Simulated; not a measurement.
## TiC (model cell, started as NiAs type): phonons and vibrational spectra

The structure is hexagonal, space group P6_3/mmc (No. 194). Conventional cell: a = 3.012 Å, b = 3.012 Å, c = 5.341 Å, α = 90.00°, β = 90.00°, γ = 120.00°. Nearest to Ti lie 6 C at 2.19 Å. Nearest to C lie 6 Ti at 2.19 Å. Farther neighbours are not listed.

```xyz
4
Lattice="3.0120 0.0000 0.0000 -1.5060 2.6085 0.0000 0.0000 0.0000 5.3405" Properties=species:S:1:pos:R:3 pbc="T T T"
Ti    0.0000    0.0000    0.0000
Ti    0.0000    0.0000    2.6703
C     0.0000    1.7390    1.3351
C     1.5060    0.8695    4.0054
```

| Quantity | Value |
| --- | --- |
| method | DFT PBEsol, scalar-relativistic, plane waves, PAW |
| program | unnamed code |
| settings of one run | cutoff 420 eV, 15×15×8 k-mesh, 3×3×2 q-mesh, Methfessel-Paxton occupations, smearing width 0.15 eV |
| cost | 2 runs, 10 min in all on 4 threads of Arm Neoverse V2, shared host (the runs of this entry) |
| notes | The structure was built from a prototype and need not be the compound’s stable phase. The program’s warnings: phonon interpolation lacks quadrupole term. With no gap, or one that is small against the smearing, the frequencies hang on the k mesh and the smearing, most of all near Kohn anomalies. The starting cell was built on a prototype and not taken from a measurement, so the phase need not exist. These are harmonic frequencies at zero temperature: anharmonic shifts, linewidths and thermal expansion are left out. |
| space group (within 0.01 Å) | P6_3/mmc |
| volume per atom | 10.5 Å³ |
| electronic character | no gap on this mesh |
| highest optical mode at the zone centre (no LO-TO term) | 689 cm⁻¹ |
| lowest optical zone-centre mode | 130 cm⁻¹ |
| lowest mode on the q mesh (acoustic modes at Γ apart) | 117 cm⁻¹ |
| highest frequency on the path or at a solved wavevector | 689 cm⁻¹ |
| zero-point energy per atom | 72.8 meV |
| heat capacity at 300 K | 18.5 J/(mol atoms K) |
| vibrational entropy at 300 K | 15.0 J/(mol atoms K) |
| Debye temperature (second moment) | 776 K |
| imaginary modes on the 3×3×2 q mesh | none |

The structure is a minimum as far as tested: no mode is imaginary at the 6 irreducible wavevectors of the 3×3×2 mesh, and the softest away from the acoustic zeros lies at 117 cm⁻¹. The optical modes at Γ span 130 to 689 cm⁻¹.

[Logs are printed without paths, hosts, clocks, repeated set-up lines and the standing remarks that a program may print on its own settings, such as how far it seeks lower states.]

[Hosts, paths, dates, database ids (printed as entryN), source tags and the programs' standing remarks are cut or masked in the printed files.]
